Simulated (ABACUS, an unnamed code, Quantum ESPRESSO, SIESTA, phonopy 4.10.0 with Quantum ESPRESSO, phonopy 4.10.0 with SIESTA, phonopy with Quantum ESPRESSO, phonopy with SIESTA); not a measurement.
**CsCdH3 (Pm-3m): modes at Γ in several programs**

Wanted: relaxed cell and Γ modes of CsCdH3 (Pm-3m), from more than one program.

Method: DFT LDA, plane waves, GBRV ultrasoft pseudopotentials (first level), in Quantum ESPRESSO 7.5.

Report form: the programs' logs are mostly left out.

The structure was built from a prototype and need not be the compound's stable phase.

## (1) The structure

Symmetry: Pm-3m, No. 221, cubic system. The conventional cell has a = 4.559 Å, b = 4.559 Å, c = 4.559 Å, α = 90.00°, β = 90.00°, γ = 90.00°. Nearest to Cs lie 12 H at 3.22 Å. Nearest to Cd lie 6 H at 2.28 Å. H has 2 Cd at 2.28 Å and 4 Cs at 3.22 Å and 8 H at 3.22 Å nearest. Farther neighbours are not listed.

As a file:

```cif
data_structure
_symmetry_space_group_name_H-M 'P 1'
_symmetry_Int_Tables_number 1
_cell_length_a 4.5590
_cell_length_b 4.5590
_cell_length_c 4.5590
_cell_angle_alpha 90.000
_cell_angle_beta 90.000
_cell_angle_gamma 90.000
_cell_volume 94.76
loop_
_atom_site_label
_atom_site_type_symbol
_atom_site_fract_x
_atom_site_fract_y
_atom_site_fract_z
_atom_site_occupancy
Cs1 Cs 0.00000 0.00000 0.00000 1
Cd2 Cd 0.50000 0.50000 0.50000 1
H3 H 0.50000 0.50000 0.00000 1
H4 H 0.50000 0.00000 0.50000 1
H5 H 0.00000 0.50000 0.50000 1
```

## (2) A first look

A cheap run with smearing and empty bands tells whether the crystal has a gap, which sets the smearing width and the k meshes later on.

This step: DFT LDA, scalar-relativistic, plane waves, PAW; PAW set soft_1 (unnamed code).

input.yaml reads:

```yaml
crystal:
  lattice:
    - [4.559, 0.0, 0.0]
    - [0.0, 4.559, 0.0]
    - [0.0, 0.0, 4.559]
  atoms:
    - { symbol: Cs, position: [0.0, 0.0, 0.0] }
    - { symbol: Cd, position: [0.5, 0.5, 0.5] }
    - { symbol: H, position: [0.5, 0.5, 0.0] }
    - { symbol: H, position: [0.5, 0.0, 0.5] }
    - { symbol: H, position: [0.0, 0.5, 0.5] }
kpoints:
  mp_grid: { grid: [4, 4, 4] }
hamiltonian:
  xc: lda
  pseudopotentials: { kind: paw, paw: { folder: soft_1 }, xc_functional: pbe }
scf:
  occupations: { method: gaussian, width: 0.1 }
output:
  forces: true
  stress: true
  eigenvalues: true
```

Launch:

```bash
$ dft run input.yaml --threads 2 --pin off --max-ram 5120MiB --backend cpu --events-out ev --progress --plain --runs-dir out
```

The job ended after 0.49 s (2 threads of Intel Xeon 6975P-C (Granite Rapids), shared host; peak memory 0.38 GiB; 0.87 s of CPU time).

Numbers from this step:

* pressure: -6.800 GPa
* volume per atom: 18.95 Å³
* gap on the k-mesh: 0 eV

No gap opens on this mesh, so smearing is kept; the start stands at -6.8 GPa.

## (3) The level's own cell, Quantum ESPRESSO LDA

A level has its own equilibrium cell, which is sought here; levels that aren't relaxed below take the first one's cell. Plane waves with GBRV ultrasoft potentials: the basis doesn't move with the atoms and converges with the cutoff.

This step: DFT LDA, plane waves, GBRV ultrasoft pseudopotentials (Quantum ESPRESSO 7.5).

relax.py reads:

```python
import os
import numpy as np
from ase.io import read, write
from ase.calculators.espresso import Espresso, EspressoProfile
from ase.constraints import FixSymmetry
from ase.optimize import BFGS
from ase.filters import FrechetCellFilter

def calculator(label):
    return Espresso(profile=EspressoProfile(command='mpirun -n 2 pw.x -nk 2', pseudo_dir=os.path.abspath('pseudo')), directory=label,
                    pseudopotentials={'Cs': 'Cs.upf', 'Cd': 'Cd.upf', 'H': 'H.upf'}, kpts=(8, 8, 8),
                    input_data=dict(ecutwfc=54.0, ecutrho=324.0, occupations='smearing', smearing='fd', degauss=0.00735, conv_thr=1e-10,
                                    mixing_beta=0.7, electron_maxstep=200, tprnfor=True, tstress=True))

atoms = read('POSCAR')
atoms.set_constraint(FixSymmetry(atoms, symprec=1e-3))
atoms.calc = calculator('relax')
opt = BFGS(FrechetCellFilter(atoms), trajectory='relax.traj')
if not opt.run(fmax=0.002, steps=80):
    raise RuntimeError('relaxation not converged')
print('cell', atoms.cell.cellpar().round(4), 'volume per atom', round(atoms.get_volume() / len(atoms), 4))
```

POSCAR reads:

```
Cs Cd H 
 1.0000000000000000
     4.5590000000000002    0.0000000000000000    0.0000000000000000
     0.0000000000000000    4.5590000000000002    0.0000000000000000
     0.0000000000000000    0.0000000000000000    4.5590000000000002
 Cs  Cd  H  
   1   1   3
Direct
  0.0000000000000000  0.0000000000000000  0.0000000000000000
  0.5000000000000000  0.5000000000000000  0.5000000000000000
  0.5000000000000000  0.5000000000000000  0.0000000000000000
  0.5000000000000000  0.0000000000000000  0.5000000000000000
  0.0000000000000000  0.5000000000000000  0.5000000000000000
```

Launch:

```bash
$ python relax.py
```

Step by step:

```csv
step,energy less that of the first step (eV),volume (Å³)
1,0.0000,94.76
2,-0.0285,94.07
3,-0.4125,83.44
4,-0.5815,74.00
5,-0.5814,71.72
6,-0.5829,72.09
```

```csv
"conventional cell, symmetrised",before,after,change
a (Å),4.559,4.162,-8.7 %
b (Å),4.559,4.162,-8.7 %
c (Å),4.559,4.162,-8.7 %
volume (Å³/atom),18.95,14.42,-23.9 %
```

The relaxed structure:

```xyz
5
Lattice="4.1620 0.0000 0.0000 0.0000 4.1620 0.0000 0.0000 0.0000 4.1620" Properties=species:S:1:pos:R:3 pbc="T T T"
Cs    0.0000    0.0000    0.0000
Cd    2.0810    2.0810    2.0810
H     2.0810    2.0810    0.0000
H     2.0810    0.0000    2.0810
H     0.0000    2.0810    2.0810
```

Numbers from this step:

- volume per atom: 14.42 Å³

The cutoff is raised for this step, since the stress converges more slowly than the forces and a low one would shrink the cell.

## (4) Forces on displaced atoms, Quantum ESPRESSO LDA (own cell)

At the zone centre all cells move alike, so single atoms of the unit cell are moved, by 0.01 Å along the few directions that symmetry leaves unlike.

forces.py reads:

```python
import os
import numpy as np
from ase.io import read, write
from ase.calculators.espresso import Espresso, EspressoProfile
from glob import glob

def calculator(label):
    return Espresso(profile=EspressoProfile(command='mpirun -n 2 pw.x -nk 2', pseudo_dir=os.path.abspath('pseudo')), directory=label,
                    pseudopotentials={'Cs': 'Cs.upf', 'Cd': 'Cd.upf', 'H': 'H.upf'}, kpts=(8, 8, 8),
                    input_data=dict(ecutwfc=40.0, ecutrho=240.0, occupations='smearing', smearing='fd', degauss=0.00735, conv_thr=1e-10,
                                    mixing_beta=0.7, electron_maxstep=200, tprnfor=True, tstress=False))

forces = []
for name in sorted(glob('POSCAR-*')):
    atoms = read(name, format='vasp')
    atoms.calc = calculator(name.replace('POSCAR', 'disp'))
    forces.append(atoms.get_forces())
    print(name, 'energy', round(atoms.get_potential_energy(), 6), 'eV  largest force', round(float(abs(forces[-1]).max()), 5), 'eV/A', flush=True)
np.save('forces.npy', np.array(forces))
```

POSCAR reads:

```
Cs Cd H 
 1.0000000000000000
     4.1619814999999996    0.0000000000000000    0.0000000000000000
     0.0000000000000000    4.1619814999999996    0.0000000000000000
     0.0000000000000000    0.0000000000000000    4.1619814999999996
 Cs  Cd  H  
   1   1   3
Direct
  0.0000000000000000  0.0000000000000000  0.0000000000000000
  0.5000000000000000  0.5000000000000000  0.5000000000000000
  0.5000000000000000  0.5000000000000000  0.0000000000000000
  0.5000000000000000  0.0000000000000000  0.5000000000000000
  0.0000000000000000  0.5000000000000000  0.5000000000000000
```

displace.py reads:

```python
import phonopy
from phonopy.interface.calculator import read_crystal_structure, write_supercells_with_displacements

cell, info = read_crystal_structure('POSCAR', interface_mode='vasp')
ph = phonopy.Phonopy(cell, supercell_matrix=[1, 1, 1], primitive_matrix='P')
ph.generate_displacements(distance=0.01)
write_supercells_with_displacements('vasp', ph.supercell, ph.supercells_with_displacements)
ph.save('phonopy_disp.yaml')
print(len(ph.supercells_with_displacements), 'displaced supercells of', len(ph.supercell), 'atoms')
```

Launch:

```bash
$ python displace.py
$ python forces.py
```

The largest force components lie between 0.019 and 0.040 eV/Å. The forces are taken at 40 Ry, well under the cutoff of the relaxation, so they carry a larger basis error.

## (5) From forces to phonons, Quantum ESPRESSO LDA (own cell)

Forces over shifts give the constants, symmetry fills in the rest, and the drift of the forces is removed so that the acoustic modes vanish at Γ.

phonons.py reads:

```python
import numpy as np
import phonopy

ph = phonopy.load('phonopy_disp.yaml', produce_fc=False, is_nac=False)
f = np.load('forces.npy')
ph.forces = f - f.mean(axis=1, keepdims=True)
ph.produce_force_constants()
ph.symmetrize_force_constants()
ph.run_qpoints([[0, 0, 0]])
print('THz', np.round(ph.qpoints.frequencies[0], 3))
ph.set_irreps([0, 0, 0], degeneracy_tolerance=0.05)
ph.show_irreps()
```

Launch:

```bash
$ python phonons.py
```

Worked out from the results:

```
highest optical zone-centre mode (no LO-TO term) : 950.1 cm⁻¹
lowest optical zone-centre mode                  : 95.19 cm⁻¹
```

No LO-TO term; unit eigenvectors of the mass-weighted matrix. The modes at Γ (shares of kinetic energy by element, %):

```csv
mode,frequency (cm⁻¹),symmetry,Cs %,Cd %,H %
1,0.0,T1u,54,45,1
2,0.0,T1u,54,45,1
3,0.0,T1u,54,45,1
4,95.2,T1u,45,55,0
5,95.2,T1u,45,55,0
6,95.2,T1u,45,55,0
7,552.6,T1u,1,0,99
8,552.6,T1u,1,0,99
9,552.6,T1u,1,0,99
10,686.8,T2u,0,0,100
11,686.8,T2u,0,0,100
12,686.8,T2u,0,0,100
13,950.1,T1u,0,0,100
14,950.1,T1u,0,0,100
15,950.1,T1u,0,0,100
```

Displacements in mode 5 (95.2 cm⁻¹), the largest set to 1:
```
Cs1  0.00  0.00 -0.84
Cd2  0.00  0.01  1.00
H3   0.00  0.00 -0.31
H4   0.00  0.00 -0.46
H5   0.00  0.00 -0.46
```

Displacements in mode 10 (686.8 cm⁻¹), the largest set to 1:
```
Cs1  0.00  0.00  0.00
Cd2  0.00  0.00  0.00
H3   0.00  0.17  0.00
H4   0.00  0.00 -1.00
H5   0.00 -0.17  1.00
```

The lowest optical mode at Γ lies at 95 cm⁻¹.

## (6) The level's own cell, ABACUS LDA

A level has its own equilibrium cell, which is sought here; levels that aren't relaxed below take the first one's cell. Plane waves with PseudoDojo NC potentials: the basis doesn't move with the atoms and converges with the cutoff.

This step: DFT LDA, scalar-relativistic, plane waves, PseudoDojo norm-conserving pseudopotentials (ABACUS 3.10.1).

relax.py reads:

```python
import os
import numpy as np
from ase.io import read, write
import re
import subprocess
from ase.calculators.calculator import Calculator, all_changes
from ase.data import atomic_masses, atomic_numbers
from ase.units import Bohr, GPa
from ase.constraints import FixSymmetry
from ase.optimize import BFGS
from ase.filters import FrechetCellFilter

INPUT = """INPUT_PARAMETERS
calculation scf
basis_type pw
dft_functional lda
ecutwfc 107.0
pseudo_dir ../pseudo
smearing_method fd
smearing_sigma 0.00735
scf_thr 1e-10
scf_nmax 200
mixing_type broyden
mixing_beta 0.5
symmetry 1
cal_force 1
cal_stress 1
"""
KPT = "K_POINTS\n0\nGamma\n8 8 8 0 0 0\n"


class Abacus(Calculator):
    implemented_properties = ['energy', 'free_energy', 'forces', 'stress']

    def calculate(self, atoms=None, properties=None, system_changes=all_changes):
        super().calculate(atoms, properties, system_changes)
        a, d = self.atoms, self.directory
        elements = list(dict.fromkeys(a.symbols))
        stru = 'ATOMIC_SPECIES\n' + ''.join(f'{e} {atomic_masses[atomic_numbers[e]]:.4f} {e}.upf\n' for e in elements)
        stru += f'\nLATTICE_CONSTANT\n{1 / Bohr:.10f}\n\nLATTICE_VECTORS\n' + ''.join('%.10f %.10f %.10f\n' % tuple(v) for v in a.cell)
        stru += '\nATOMIC_POSITIONS\nDirect\n'
        for e in elements:
            x = a.get_scaled_positions(wrap=False)[a.symbols == e]
            stru += f'\n{e}\n0.0\n{len(x)}\n' + ''.join('%.10f %.10f %.10f 1 1 1\n' % tuple(v) for v in x)
        os.makedirs(d, exist_ok=True)
        for name, text in (('INPUT', INPUT), ('KPT', KPT), ('STRU', stru)):
            open(f'{d}/{name}', 'w').write(text)
        subprocess.run('abacus > abacus.out', shell=True, cwd=d, check=True)
        log = open(f'{d}/OUT.ABACUS/running_scf.log').read()
        if 'convergence has not been achieved' in log:
            raise RuntimeError('SCF not converged')
        rows = lambda head, n, k: np.array([l.split()[-3:] for l in log.split(head)[-1].split('\n') if len(l.split()) == k and re.search(r'\d\.\d', l)][:n], float)
        self.results['energy'] = self.results['free_energy'] = float(re.findall(r'!FINAL_ETOT_IS\s+(\S+)', log)[-1])
        self.results['forces'] = rows('TOTAL-FORCE (eV/Angstrom)', len(a), 4)
        if 'TOTAL-STRESS' in log:
            self.results['stress'] = -rows('TOTAL-STRESS (KBAR)', 3, 3).flat[[0, 4, 8, 5, 2, 1]] * 0.1 * GPa


def calculator(label):
    return Abacus(directory=label)

atoms = read('POSCAR')
atoms.set_constraint(FixSymmetry(atoms, symprec=1e-3))
atoms.calc = calculator('relax')
opt = BFGS(FrechetCellFilter(atoms), trajectory='relax.traj')
if not opt.run(fmax=0.002, steps=80):
    raise RuntimeError('relaxation not converged')
print('cell', atoms.cell.cellpar().round(4), 'volume per atom', round(atoms.get_volume() / len(atoms), 4))
```

POSCAR is that of step 4.

Launch:

```bash
$ OMP_NUM_THREADS=2 python relax.py
```

The run was cut off at its time limit.

The time allotted to this level ran out, so this level gives no phonons.

## (7) Forces on displaced atoms, SIESTA LDA DZP

Strictly confined atomic orbitals (DZP) keep the basis small; forces then carry an error of the basis and a ripple from the real-space grid.

This step: DFT LDA, numerical atomic orbitals (DZP), PseudoDojo norm-conserving pseudopotentials converted to PSML (SIESTA 5.4.2).

forces.py reads:

```python
import os
import numpy as np
from ase.io import read, write
from ase.units import Rydberg
from ase.calculators.siesta import Siesta
from ase.calculators.siesta.parameters import Species
from glob import glob

def calculator(label):
    return Siesta(label='siesta', directory=label, command='mpirun -n 2 siesta < PREFIX.fdf > PREFIX.out', xc='PW92', basis_set='DZP',
                  energy_shift=0.002 * Rydberg, mesh_cutoff=800 * Rydberg, spin='non-polarized', pseudo_path=os.path.abspath('pseudo'), symlink_pseudos=True,
                  species=[Species(symbol=e, basis_set='DZP', pseudopotential=e + '.psml') for e in ['Cs', 'Cd', 'H']],
                  fdf_arguments={'kgrid.MonkhorstPack': ['8 0 0 0.0', '0 8 0 0.0', '0 0 8 0.0'], 'SCF.DM.Tolerance': 1e-6, 'MaxSCFIterations': 200, 'SCF.MustConverge': True,
                                 'ElectronicTemperature': '0.1 eV', 'SCF.Mixer.Weight': 0.2, 'SCF.Mixer.History': 8, 'Diag.ParallelOverK': True,
                                 'Grid.CellSampling': ['0.5 0.5 0.0', '0.5 0.0 0.5', '0.0 0.5 0.5']})

forces = []
for name in sorted(glob('POSCAR-*')):
    atoms = read(name, format='vasp')
    atoms.calc = calculator(name.replace('POSCAR', 'disp'))
    forces.append(atoms.get_forces())
    print(name, 'energy', round(atoms.get_potential_energy(), 6), 'eV  largest force', round(float(abs(forces[-1]).max()), 5), 'eV/A', flush=True)
np.save('forces.npy', np.array(forces))
```

POSCAR is that of step 6.

displace.py is that of step 4.

Launch:

```bash
$ python displace.py
$ python forces.py
```

Numbers from this step:

```yaml
net_force_left_over_by_displaced_cell: 6.00e-5, 1.60e-4, 2.00e-5 eV/Å
```

The largest force components lie between 0.020 and 0.053 eV/Å.

## (8) From forces to phonons, SIESTA LDA DZP

phonons.py is that of step 5.

Launch:

```bash
$ python phonons.py
```

Numbers from this step:

```yaml
highest_optical_zone_centre_mode_no_lo_to_term: 990.1 cm⁻¹
lowest_optical_zone_centre_mode: 105.0 cm⁻¹
```

No LO-TO term; unit eigenvectors of the mass-weighted matrix. The modes at Γ (shares of kinetic energy by element, %):

```csv
mode,frequency (cm⁻¹),symmetry,Cs %,Cd %,H %
1,0.0,T1u,54,45,1
2,0.0,T1u,54,45,1
3,0.0,T1u,54,45,1
4,105.0,T1u,45,55,0
5,105.0,T1u,45,55,0
6,105.0,T1u,45,55,0
7,611.9,T1u,2,0,98
8,611.9,T1u,2,0,98
9,611.9,T1u,2,0,98
10,758.6,T2u,0,0,100
11,758.6,T2u,0,0,100
12,758.6,T2u,0,0,100
13,990.1,T1u,0,0,100
14,990.1,T1u,0,0,100
15,990.1,T1u,0,0,100
```

The highest optical mode goes from 950 cm⁻¹ in the first level to 990 cm⁻¹ in the same cell.

## (9) The two compared: Quantum ESPRESSO LDA GBRV ultrasoft 40 (own cell) and SIESTA LDA DZP

Both runs label their modes, so like is set beside like.

Numbers from this step:

```
root-mean-square difference : 50.91 cm⁻¹
largest difference          : 71.79 cm⁻¹
```

Optical modes, paired by symmetry label. Frequencies side by side, by row:

```csv
q (reciprocal lattice),mode,Quantum ESPRESSO LDA GBRV ultrasoft 40 (own cell) (cm⁻¹),SIESTA LDA DZP (cm⁻¹)
0 0 0,4,95.19,105
0 0 0,5,95.19,105
0 0 0,6,95.19,105
0 0 0,7,552.6,611.9
0 0 0,8,552.6,611.9
0 0 0,9,552.6,611.9
0 0 0,10,686.8,758.6
0 0 0,11,686.8,758.6
0 0 0,12,686.8,758.6
0 0 0,13,950.1,990.1
0 0 0,14,950.1,990.1
0 0 0,15,950.1,990.1
```

The largest difference on the solved modes is 71.8 cm⁻¹, 7.6 % of the first level's highest frequency, on a mode that goes from 687 to 759 cm⁻¹.

## (10) The ladder

Results are set side by side.

Optical modes at the zone centre, no LO-TO term. Levels:

```csv
level,volume (Å³/atom),highest (cm⁻¹),median (cm⁻¹),lowest optical (cm⁻¹),imaginary modes
Quantum ESPRESSO LDA GBRV ultrasoft 40 (own cell),14.42,950.1,619.7,95.2,0
SIESTA LDA DZP,14.42,990.1,685.3,105,0
```

The highest mode spans 950.1 to 990.1 cm⁻¹ over the rows.

## (11) Summary of results

```json
{"space group after relaxation": "Pm-3m", "highest and lowest optical mode, Quantum ESPRESSO LDA GBRV ultrasoft 40 (own cell)": "950 and 95 cm⁻¹", "highest and lowest optical mode, SIESTA LDA DZP": "990 and 105 cm⁻¹", "highest optical zone-centre mode (no LO-TO term) (first level)": "950.1 cm⁻¹"}
```

What this shows: With Quantum ESPRESSO LDA the optical modes of CsCdH3 at the zone centre run from 95 to 950 cm⁻¹, so it is stable at Γ. In the first level's cell, SIESTA LDA DZP misses Quantum ESPRESSO LDA GBRV ultrasoft 40 by 5.4 % of its highest frequency (root mean square). No phonons were obtained from ABACUS LDA. No row of the table has an imaginary mode at the zone centre; other wavevectors were not solved. These are harmonic frequencies at zero temperature: anharmonic shifts and linewidths and thermal expansion are left out. Spin-orbit coupling is left out, which can matter for the heavy elements here. In a metal the frequencies hang on the k mesh and the smearing, most of all near Kohn anomalies. The unnamed code's run uses PAW files made for PBE under another functional. The structure is a hypothetical one, built on a prototype. The electrons are smeared by 0.1 eV in the forces, which acts like an electron temperature; in a metal or semimetal, modes can move by several per cent with it and with the k mesh.

[Host names and launcher messages were left out of these logs when they were recorded.]

[Logs are printed without paths, hosts, clocks, repeated set-up lines and the standing remarks that a program may print on its own settings, such as how far it seeks lower states.]

[Hosts, paths, dates, database ids (printed as entryN), source tags and the programs' standing remarks are cut or masked in the printed files.]
